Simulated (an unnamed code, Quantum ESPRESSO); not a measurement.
# Charging Rh(111), 5 layers, part 2 of 6

How does the Fermi level of Rh(111), 5 layers move as charge is added against a counter-electrode?

Quantum ESPRESSO 7.5; plane-wave DFT, PBE, GBRV ultrasoft pseudopotentials; geometry by the unnamed code with PAW datasets.

So far. Step 2 (Geometry from the unnamed code):  Held were the atoms numbered 1, 2 and 3; the forces quoted are those on the free ones.

**3. Ground state: charge -0.0188 e**

ESM with bc3 puts vacuum below and a metal electrode at the cell's upper end, z = c/2, which holds the counter charge and sets the zero of potential. tot_charge counts missing electrons, so a negative value adds electrons. The energies and forces that the log prints for charged cells are not used here.

Level of this step: plane-wave DFT, PBE, GBRV ultrasoft pseudopotentials (Quantum ESPRESSO 7.5).

q0.in

```
&control
  prefix = 'q0'
  outdir = './out'
  pseudo_dir = './pseudo'
  calculation = 'scf'
  tprnfor = .true.
/
&system
  ibrav = 0
  nat = 5
  ntyp = 1
  ecutwfc = 40
  ecutrho = 200
  occupations = 'smearing'
  smearing = 'mv'
  degauss = 0.02
  assume_isolated = 'esm'
  esm_bc = 'bc3'
  tot_charge = -0.0188
/
&electrons
  conv_thr = 1e-08
  mixing_beta = 0.4
  electron_maxstep = 120
  mixing_mode = 'local-TF'
/
ATOMIC_SPECIES
  Rh  102.9055  rh_pbe_v1.4.uspp.F.UPF
CELL_PARAMETERS angstrom
  2.68700576847903 -0.00000000002887 0.00000000000000
  1.34350288426451 2.32701525560373 0.00000000000000
  0.00000000000000 0.00000000000000 23.77572409170000
ATOMIC_POSITIONS crystal
  Rh  0.666666666667 0.666666666667 -0.121807153300
  Rh  0.000000000000 0.000000000000 -0.029531056300
  Rh  0.333333333333 0.333333333333 0.062745040700
  Rh  0.666666666667 0.666666666667 0.156102988297
  Rh  -0.000000000000 0.000000000000 0.247986275687
K_POINTS automatic
  12 12 1 0 0 0
```

On the command line:

```
$ OMP_NUM_THREADS=1 mpirun -n 4 pw.x -nk 4 -in q0.in > q0.out
```

The program printed:

```text
Program PWSCF v.7.5 starts
[citation notice left out]

     Parallel version (MPI & OpenMP), running on       4 processor cores
     Number of MPI processes:                 4
     Threads/MPI process:                     1

     MPI processes distributed on     1 nodes
[...]
Current dimensions of program PWSCF are:
     Max number of different atomic species (ntypx) = 10
     Max number of k-points (npk) =  40000
     Max angular momentum in pseudopotentials (lmaxx) =  4
     Message from routine setup:
     using ibrav=0 with symmetry is DISCOURAGED, use correct ibrav instead

     K-points division:     npool     =       4
     Subspace diagonalization in iterative solution of the eigenvalue problem:
     a serial algorithm will be used

     G-vector sticks info
     --------------------
     sticks:   dense  smooth     PW     G-vecs:    dense   smooth      PW
     Sum         361     283     91                48071    34267    6445

     Using Slab Decomposition

     bravais-lattice index     =            0
     lattice parameter (alat)  =       5.0777  a.u.
     unit-cell volume          =    1003.2246 (a.u.)^3
     number of atoms/cell      =            5
     number of atomic types    =            1
     number of electrons       =        75.02
     number of Kohn-Sham states=           45
     kinetic-energy cutoff     =      40.0000  Ry
     charge density cutoff     =     200.0000  Ry
     scf convergence threshold =      1.0E-08
     mixing beta               =       0.4000
     number of iterations used =            8  local-TF  mixing
     Exchange-correlation=  SLA  PW   PBX  PBC
                           (   1   4   3   4   0   0   0)

     Effective Screening Medium Method
     =================================
     Boundary Conditions: Vacuum-Slab-Metal
     total charge in unit cell        =  -0.0188
     grid points for fit at edges     =        4

     celldm(1)=   5.077705  celldm(2)=   0.000000  celldm(3)=   0.000000
     celldm(4)=   0.000000  celldm(5)=   0.000000  celldm(6)=   0.000000

     crystal axes: (cart. coord. in units of alat)
               a(1) = (   1.000000  -0.000000   0.000000 )
               a(2) = (   0.500000   0.866025   0.000000 )
               a(3) = (   0.000000   0.000000   8.848408 )

     reciprocal axes: (cart. coord. in units 2 pi/alat)
               b(1) = (  1.000000 -0.577350  0.000000 )
               b(2) = (  0.000000  1.154701 -0.000000 )
               b(3) = ( -0.000000  0.000000  0.113015 )

     PseudoPot. # 1 for Rh read from file:
     ./pseudo/rh_pbe_v1.4.uspp.F.UPF
     Pseudo is Ultrasoft + core correction, Zval = 15.0
     Generated by new atomic code, or converted to UPF format
     Using radial grid of  969 points,  7 beta functions with:
                l(1) =   0
                l(2) =   0
                l(3) =   1
                l(4) =   1
                l(5) =   2
                l(6) =   2
                l(7) =   2
     Q(r) pseudized with  8 coefficients,  rinner =    1.200   1.200   1.200
                                                       1.200   1.200

     atomic species   valence    mass     pseudopotential
     Rh               15.00   102.90550     Rh( 1.00)

      6 Sym. Ops. (no inversion) found

   Cartesian axes

     site n.     atom                  positions (alat units)
         1        Rh     tau(   1) = (   1.0000000   0.5773503  -1.0777994  )
         2        Rh     tau(   2) = (   0.0000000   0.0000000  -0.2613028  )
         3        Rh     tau(   3) = (   0.5000000   0.2886751   0.5551937  )
         4        Rh     tau(   4) = (   1.0000000   0.5773503   1.3812630  )
         5        Rh     tau(   5) = (   0.0000000   0.0000000   2.1942838  )

     number of k points=    19  Marzari-Vanderbilt smearing, width (Ry)=  0.0200
                       cart. coord. in units 2pi/alat
        k(    1) = (   0.0000000   0.0000000   0.0000000), wk =   0.0138889
        k(    2) = (   0.0000000   0.0962250   0.0000000), wk =   0.0833333
        k(    3) = (   0.0000000   0.1924501   0.0000000), wk =   0.0833333
        k(    4) = (   0.0000000   0.2886751   0.0000000), wk =   0.0833333
        k(    5) = (   0.0000000   0.3849002   0.0000000), wk =   0.0833333
        k(    6) = (   0.0000000   0.4811252   0.0000000), wk =   0.0833333
        k(    7) = (  -0.0000000  -0.5773503   0.0000000), wk =   0.0416667
        k(    8) = (   0.0833333   0.1443376   0.0000000), wk =   0.0833333
        k(    9) = (   0.0833333   0.2405626   0.0000000), wk =   0.1666667
        k(   10) = (   0.0833333   0.3367877   0.0000000), wk =   0.1666667
[...]
k(   19) = (   0.3333333  -0.5773503   0.0000000), wk =   0.0277778

     Dense  grid:    48071 G-vectors     FFT dimensions: (  24,  24, 216)

     Smooth grid:    34267 G-vectors     FFT dimensions: (  24,  24, 192)

     Initial potential from superposition of free atoms

     starting charge      72.4995, renormalised to      75.0188

     negative rho (up, down):  2.982E-01 0.000E+00
     Starting wfcs are   60 randomized atomic wfcs

     Self-consistent Calculation

     iteration #  1     ecut=    40.00 Ry     beta= 0.40
     Davidson diagonalization with overlap
     ethr =  1.00E-02,  avg # of iterations =  1.6

     negative rho (up, down):  3.055E-01 0.000E+00

     total energy              =    -855.50945007 Ry
     estimated scf accuracy    <      25.99706261 Ry

     iteration #  2     ecut=    40.00 Ry     beta= 0.40
[...]
negative rho (up, down):  3.118E-01 0.000E+00

[...]
total energy              =    -855.83383241 Ry
     estimated scf accuracy    <      13.11610409 Ry

     iteration #  3     ecut=    40.00 Ry     beta= 0.40
[...]
negative rho (up, down):  3.328E-01 0.000E+00

[...]
total energy              =    -855.51479189 Ry
     estimated scf accuracy    <       1.08343761 Ry

     iteration #  4     ecut=    40.00 Ry     beta= 0.40
[...]
negative rho (up, down):  3.314E-01 0.000E+00

[...]
total energy              =    -855.70746389 Ry
     estimated scf accuracy    <       0.84265200 Ry

     iteration #  5     ecut=    40.00 Ry     beta= 0.40
[...]
iteration # 10     ecut=    40.00 Ry     beta= 0.40
[...]
negative rho (up, down):  3.225E-01 0.000E+00

[...]
total energy              =    -855.89106687 Ry
     estimated scf accuracy    <       0.04799424 Ry

     iteration # 11     ecut=    40.00 Ry     beta= 0.40
[...]
negative rho (up, down):  3.206E-01 0.000E+00

[...]
total energy              =    -855.88193307 Ry
     estimated scf accuracy    <       0.05380888 Ry

     iteration # 12     ecut=    40.00 Ry     beta= 0.40
[...]
negative rho (up, down):  3.210E-01 0.000E+00

[...]
total energy              =    -855.88360990 Ry
     estimated scf accuracy    <       0.01121218 Ry

[... 24 further iterations ...]
     iteration # 37     ecut=    40.00 Ry     beta= 0.40
[...]
negative rho (up, down):  3.032E-01 0.000E+00

[...]
total energy              =    -855.89235816 Ry
     estimated scf accuracy    <       0.00003873 Ry

     iteration # 38     ecut=    40.00 Ry     beta= 0.40
[...]
negative rho (up, down):  3.033E-01 0.000E+00

[...]
total energy              =    -855.89234202 Ry
     estimated scf accuracy    <       0.00002949 Ry

     iteration # 39     ecut=    40.00 Ry     beta= 0.40
[...]
negative rho (up, down):  3.033E-01 0.000E+00

[...]
total energy              =    -855.89234787 Ry
     estimated scf accuracy    <       0.00000095 Ry

     iteration # 40     ecut=    40.00 Ry     beta= 0.40
[...]
negative rho (up, down):  3.033E-01 0.000E+00

[...]
total energy              =    -855.89234561 Ry
     estimated scf accuracy    <       0.00000147 Ry

     iteration # 41     ecut=    40.00 Ry     beta= 0.40
[...]
negative rho (up, down):  3.033E-01 0.000E+00

[...]
total energy              =    -855.89237641 Ry
     estimated scf accuracy    <       0.00000087 Ry

     iteration # 42     ecut=    40.00 Ry     beta= 0.40
[...]
negative rho (up, down):  3.033E-01 0.000E+00

[...]
total energy              =    -855.89238610 Ry
     estimated scf accuracy    <       0.00000013 Ry

     iteration # 43     ecut=    40.00 Ry     beta= 0.40
[...]
c_bands:  1 eigenvalues not converged
[...]
negative rho (up, down):  3.033E-01 0.000E+00

[...]
total energy              =    -855.89238709 Ry
     estimated scf accuracy    <       0.00000153 Ry

     iteration # 44     ecut=    40.00 Ry     beta= 0.40
[...]
negative rho (up, down):  3.033E-01 0.000E+00

[...]
total energy              =    -855.89236618 Ry
     estimated scf accuracy    <       0.00000013 Ry

     iteration # 45     ecut=    40.00 Ry     beta= 0.40
[...]
negative rho (up, down):  3.033E-01 0.000E+00

[...]
total energy              =    -855.89235571 Ry
     estimated scf accuracy    <       0.00000004 Ry

     iteration # 46     ecut=    40.00 Ry     beta= 0.40
[...]
negative rho (up, down):  3.033E-01 0.000E+00

[...]
End of self-consistent calculation

          k = 0.0000 0.0000 0.0000 (  4279 PWs)   bands (ev):

   -49.8817 -49.6577 -49.4025 -49.3198 -49.3198 -49.2933 -49.2933 -49.2422
   -49.2422 -48.9810 -48.9652 -48.9115 -48.9115 -48.8983 -48.8983 -10.4535
    -9.5719  -8.9062  -8.5547  -8.5076  -6.0544  -5.9654  -5.8888  -5.8888
    -5.7545  -5.7545  -5.6747  -5.6747  -5.5313  -5.2975  -5.2975  -5.2516
    -5.2516  -4.3181  -3.8467  -3.8467  -3.7277  -3.7277  -3.2855  -3.2855
    -2.6845  -2.6845  -2.5700  -2.3537  -2.3537

          k = 0.0000 0.0962 0.0000 (  4233 PWs)   bands (ev):

   -49.8691 -49.6540 -49.4171 -49.3546 -49.3307 -49.3201 -49.3028 -49.2805
   -49.2496 -48.9780 -48.9636 -48.9474 -48.9346 -48.9204 -48.9073 -10.2112
    -9.3384  -8.6946  -8.3288  -8.2930  -6.2462  -6.1740  -6.0411  -5.7901
    -5.7195  -5.7139  -5.6282  -5.6045  -5.4948  -5.3583  -5.2694  -5.1490
    -5.0766  -4.7708  -4.0440  -4.0257  -3.6871  -3.6832  -3.5353  -3.3233
    -3.2774  -2.6785  -2.6543  -2.3391  -1.4921

          k = 0.0000 0.1925 0.0000 (  4239 PWs)   bands (ev):

   -49.8351 -49.6503 -49.4917 -49.4480 -49.3806 -49.3603 -49.3555 -49.3286
   -49.2702 -49.0502 -49.0373 -48.9673 -48.9539 -48.9447 -48.9317  -9.5594
    -8.7541  -8.2021  -7.8276  -7.7360  -6.7890  -6.4631  -6.4193  -6.1882
    -5.8270  -5.6313  -5.4600  -5.3774  -5.3500  -5.2003  -5.1502  -4.9896
    -4.8261  -4.5817  -4.5317  -4.2548  -4.1369  -3.9210  -3.6887  -3.2665
    -3.1298  -2.6712  -2.3040  -1.8163  -0.2952

          k = 0.0000 0.2887 0.0000 (  4281 PWs)   bands (ev):

   -49.7950 -49.6814 -49.6065 -49.5830 -49.4753 -49.3999 -49.3827 -49.3635
   -49.2990 -49.1799 -49.1682 -48.9778 -48.9649 -48.9598 -48.9457  -8.8058
    -8.2966  -8.0344  -7.5911  -7.5226  -7.1574  -6.9306  -6.5407  -6.3164
    -5.9076  -5.6626  -5.3834  -5.3104  -5.0921  -4.9365  -4.8127  -4.7669
    -4.4965  -4.2360  -4.2286  -3.8766  -3.7841  -3.6850  -3.4545  -3.1869
    -2.6700  -2.6229  -2.2647  -0.9129   0.9070

          k = 0.0000 0.3849 0.0000 (  4305 PWs)   bands (ev):

   -49.8106 -49.7782 -49.7234 -49.6482 -49.5254 -49.4388 -49.4188 -49.3981
   -49.3282 -49.2949 -49.2838 -49.0107 -48.9979 -48.9532 -48.9378  -8.5336
    -8.4632  -8.1760  -8.0584  -7.7311  -7.4960  -7.3555  -6.5404  -6.1267
    -5.7438  -5.4840  -5.4552  -5.3702  -4.8460  -4.5551  -4.0312  -3.9330
    -3.8394  -3.4562  -3.3164  -3.1804  -2.9826  -2.9682  -2.8118  -2.7656
    -2.5756  -2.2135  -1.9465   0.0286   2.0897

          k = 0.0000 0.4811 0.0000 (  4289 PWs)   bands (ev):

   -49.8949 -49.8483 -49.8263 -49.6223 -49.5625 -49.4668 -49.4609 -49.4233
   -49.3645 -49.3497 -49.3437 -49.0347 -49.0219 -48.9487 -48.9322  -8.7906
    -8.6254  -8.4304  -8.3467  -7.9412  -7.7671  -7.6599  -6.7275  -6.1915
    -5.9765  -5.6477  -5.0666  -4.9512  -4.8140  -3.9685  -3.8308  -3.2794
    -3.0362  -2.6713  -2.5448  -2.4935  -2.3733  -2.1993  -2.1004  -2.0501
    -1.9890  -1.0998  -0.7308   0.8970   2.8343

[...]
the Fermi energy is    -2.8496 ev

!    total energy              =    -855.89235808 Ry
     estimated scf accuracy    <          4.7E-09 Ry
     smearing contrib. (-TS)   =       0.00049673 Ry
     internal energy E=F+TS    =    -855.89285482 Ry

     The total energy is F=E-TS. E is the sum of the following terms:
     one-electron contribution = -102771.39964005 Ry
     hartree contribution      =   51387.57163963 Ry
     xc contribution           =    -149.61371719 Ry
     ewald contribution        =   50677.54886279 Ry

     convergence has been achieved in  46 iterations

     negative rho (up, down):  3.033E-01 0.000E+00

     Forces acting on atoms (cartesian axes, Ry/au):

     atom    1 type  1   force =     0.00000000    0.00000000    0.00171132
     atom    2 type  1   force =    -0.00000000   -0.00000000   -0.00759365
     atom    3 type  1   force =     0.00000000    0.00000000    0.00544620
     atom    4 type  1   force =     0.00000000    0.00000000    0.00009966
     atom    5 type  1   force =     0.00000000    0.00000000    0.00048334

     Total force =     0.009513     Total SCF correction =     0.000412

[...]
=------------------------------------------------------------------------------=
   JOB DONE.
=------------------------------------------------------------------------------=
[...]
```

Read from the output:

| Property | Result |
| --- | --- |
| Fermi energy | -2.850 eV |
| vacuum line at the lower end of the cell, over the Fermi level | 5.168 eV |
| slope of the potential above | -0.5440 eV/Å |
| vacuum line at the upper end of the cell, over the Fermi level | 2.851 eV |

The potential energy, planar mean oscillates, so the rows of the table below give means over windows of 2.2 Å about each position, cut where the curve ends. Its maxima inside the range that stand out by 2 % of the span (Å: eV): -1.8: -0.659, 0.4: -0.887, 2.6: -0.630, 4.8: -0.716, 8.2: 4.67. Its minima: -2.9: -18.9, -0.7: -19.1, 1.5: -19.1, 3.7: -19.1, 5.9: -18.8.

Electrostatic potential energy of an electron; zero at the Fermi level. The potential energy, planar mean by z; means over each step:

z (Å), potential energy, planar mean (eV) and a bar from the least value:
```
   -10.79        5.2 ##############################
    -8.59        5.2 ##############################
    -6.39        5.1 ##############################
    -4.19       -0.5 ###################
    -1.99       -9.8 
     0.21      -10.0 
     2.41       -9.8 #
     4.61      -10.0 
     6.81       -4.5 ###########
     9.01        4.3 ############################
    11.21        3.4 ##########################
```

The run needed 46 iterations to bring the estimated error under 1e-08 Ry.

Inside the slab this potential holds the local part of the pseudopotentials, which can be repulsive at the nuclei; only its value in the vacuum has a meaning of its own.

Gauss's law asks for a slope of 180.95 q/A = -0.544 eV/Å in the gap; the run gives -0.544.

**4. SCF with pw.x: charge -0.0094 e**

The charge is stepped; where the run before has converged, its density is the start.

q1.in is the input of step 3 with these lines changed:

```diff
@@ -1,3 +1,3 @@
 &control
-  prefix = 'q0'
+  prefix = 'q1'
   outdir = './out'
@@ -18,3 +18,3 @@
   esm_bc = 'bc3'
-  tot_charge = -0.0188
+  tot_charge = -0.0094
 /
@@ -25,2 +25,3 @@
   mixing_mode = 'local-TF'
+  startingpot = 'file'
 /
```

On the command line:

```
$ cp -r out/q0.save out/q1.save
$ OMP_NUM_THREADS=1 mpirun -n 4 pw.x -nk 4 -in q1.in > q1.out
```

The program printed:

```text
[banner, memory and clock lines left out]
Program PWSCF v.7.5 starts
[...]
Message from routine setup:
[...]
number of electrons       =        75.01
     number of Kohn-Sham states=           45
     kinetic-energy cutoff     =      40.0000  Ry
     charge density cutoff     =     200.0000  Ry
[...]
number of k points=    19  Marzari-Vanderbilt smearing, width (Ry)=  0.0200
[...]
Dense  grid:    48071 G-vectors     FFT dimensions: (  24,  24, 216)
[...]
The initial density is read from file :
[...]
negative rho (up, down):  3.032E-01 0.000E+00
     Starting wfcs are   60 randomized atomic wfcs
[...]
negative rho (up, down):  3.036E-01 0.000E+00
[...]
estimated scf accuracy    <      12.29365298 Ry
[...]
negative rho (up, down):  3.034E-01 0.000E+00
[...]
estimated scf accuracy    <      10.60121757 Ry
[...]
negative rho (up, down):  3.034E-01 0.000E+00
[...]
estimated scf accuracy    <       0.04066574 Ry
[...]
negative rho (up, down):  3.032E-01 0.000E+00
[...]
estimated scf accuracy    <       0.00739741 Ry
[...]
negative rho (up, down):  3.031E-01 0.000E+00
[...]
estimated scf accuracy    <       0.01179356 Ry
[...]
negative rho (up, down):  3.031E-01 0.000E+00
[...]
estimated scf accuracy    <       0.01538551 Ry
[...]
negative rho (up, down):  3.031E-01 0.000E+00
[...]
estimated scf accuracy    <       0.01898699 Ry
[...]
negative rho (up, down):  3.031E-01 0.000E+00
[...]
estimated scf accuracy    <       0.01865876 Ry
[...]
negative rho (up, down):  3.031E-01 0.000E+00
[...]
estimated scf accuracy    <       0.00106656 Ry
[...]
negative rho (up, down):  3.031E-01 0.000E+00
[...]
estimated scf accuracy    <       0.00039267 Ry
[...]
negative rho (up, down):  3.032E-01 0.000E+00
[...]
estimated scf accuracy    <       0.00006246 Ry
[...]
negative rho (up, down):  3.032E-01 0.000E+00
[...]
estimated scf accuracy    <       0.00258429 Ry
[...]
negative rho (up, down):  3.032E-01 0.000E+00
[...]
estimated scf accuracy    <       0.00119617 Ry
[...]
negative rho (up, down):  3.032E-01 0.000E+00
[...]
estimated scf accuracy    <       0.00046677 Ry
[...]
negative rho (up, down):  3.032E-01 0.000E+00
[...]
estimated scf accuracy    <       0.00011049 Ry
[...]
negative rho (up, down):  3.033E-01 0.000E+00
[...]
estimated scf accuracy    <       0.00000481 Ry
[...]
negative rho (up, down):  3.033E-01 0.000E+00
[...]
estimated scf accuracy    <       0.00000341 Ry
[...]
negative rho (up, down):  3.032E-01 0.000E+00
[...]
estimated scf accuracy    <       0.00000483 Ry
[...]
negative rho (up, down):  3.033E-01 0.000E+00
[...]
estimated scf accuracy    <       0.00000241 Ry
[...]
negative rho (up, down):  3.033E-01 0.000E+00
[...]
estimated scf accuracy    <       0.00000048 Ry
[...]
negative rho (up, down):  3.033E-01 0.000E+00
[...]
estimated scf accuracy    <       0.00000088 Ry
[...]
negative rho (up, down):  3.033E-01 0.000E+00
[...]
estimated scf accuracy    <       0.00000010 Ry
[...]
negative rho (up, down):  3.033E-01 0.000E+00
[...]
estimated scf accuracy    <       0.00000015 Ry
[...]
negative rho (up, down):  3.033E-01 0.000E+00
[...]
estimated scf accuracy    <       0.00000007 Ry
[...]
negative rho (up, down):  3.033E-01 0.000E+00
[...]
estimated scf accuracy    <       0.00000003 Ry
[...]
negative rho (up, down):  3.033E-01 0.000E+00
[...]
the Fermi energy is    -4.0029 ev
!    total energy              =    -855.88984075 Ry
     estimated scf accuracy    <          1.4E-09 Ry
     smearing contrib. (-TS)   =       0.00049195 Ry
     internal energy E=F+TS    =    -855.89033270 Ry
[...]
one-electron contribution = -102765.02698992 Ry
     hartree contribution      =   51381.19774060 Ry
     xc contribution           =    -149.60994618 Ry
     ewald contribution        =   50677.54886279 Ry
     convergence has been achieved in  26 iterations
     negative rho (up, down):  3.033E-01 0.000E+00
[...]
Total force =     0.009577     Total SCF correction =     0.000465
[...]
```

This step gave:

- Fermi energy: -4.003 eV
- vacuum line at the lower end of the cell, over the Fermi level: 5.162 eV
- slope of the potential above: -0.2720 eV/Å
- vacuum line at the upper end of the cell, over the Fermi level: 4.004 eV

The electrode's potential over the Fermi level goes from 2.851 to 4.004 eV, the far face's from 5.168 to 5.162 eV.

(Continued in part 3 of 6.)

[Logs are printed without paths, hosts, clocks, repeated set-up lines and the standing remarks that a program may print on its own settings, such as how far it seeks lower states.]

[Hosts, paths, dates, database ids (printed as entryN), source tags and the programs' standing remarks are cut or masked in the printed files.]

[Maps of the electrostatic potential energy from the unnamed code leave out the sawtooth potential of an applied field or a dipole correction, so their vacuum need not be flat; planar profiles and work functions include it.]
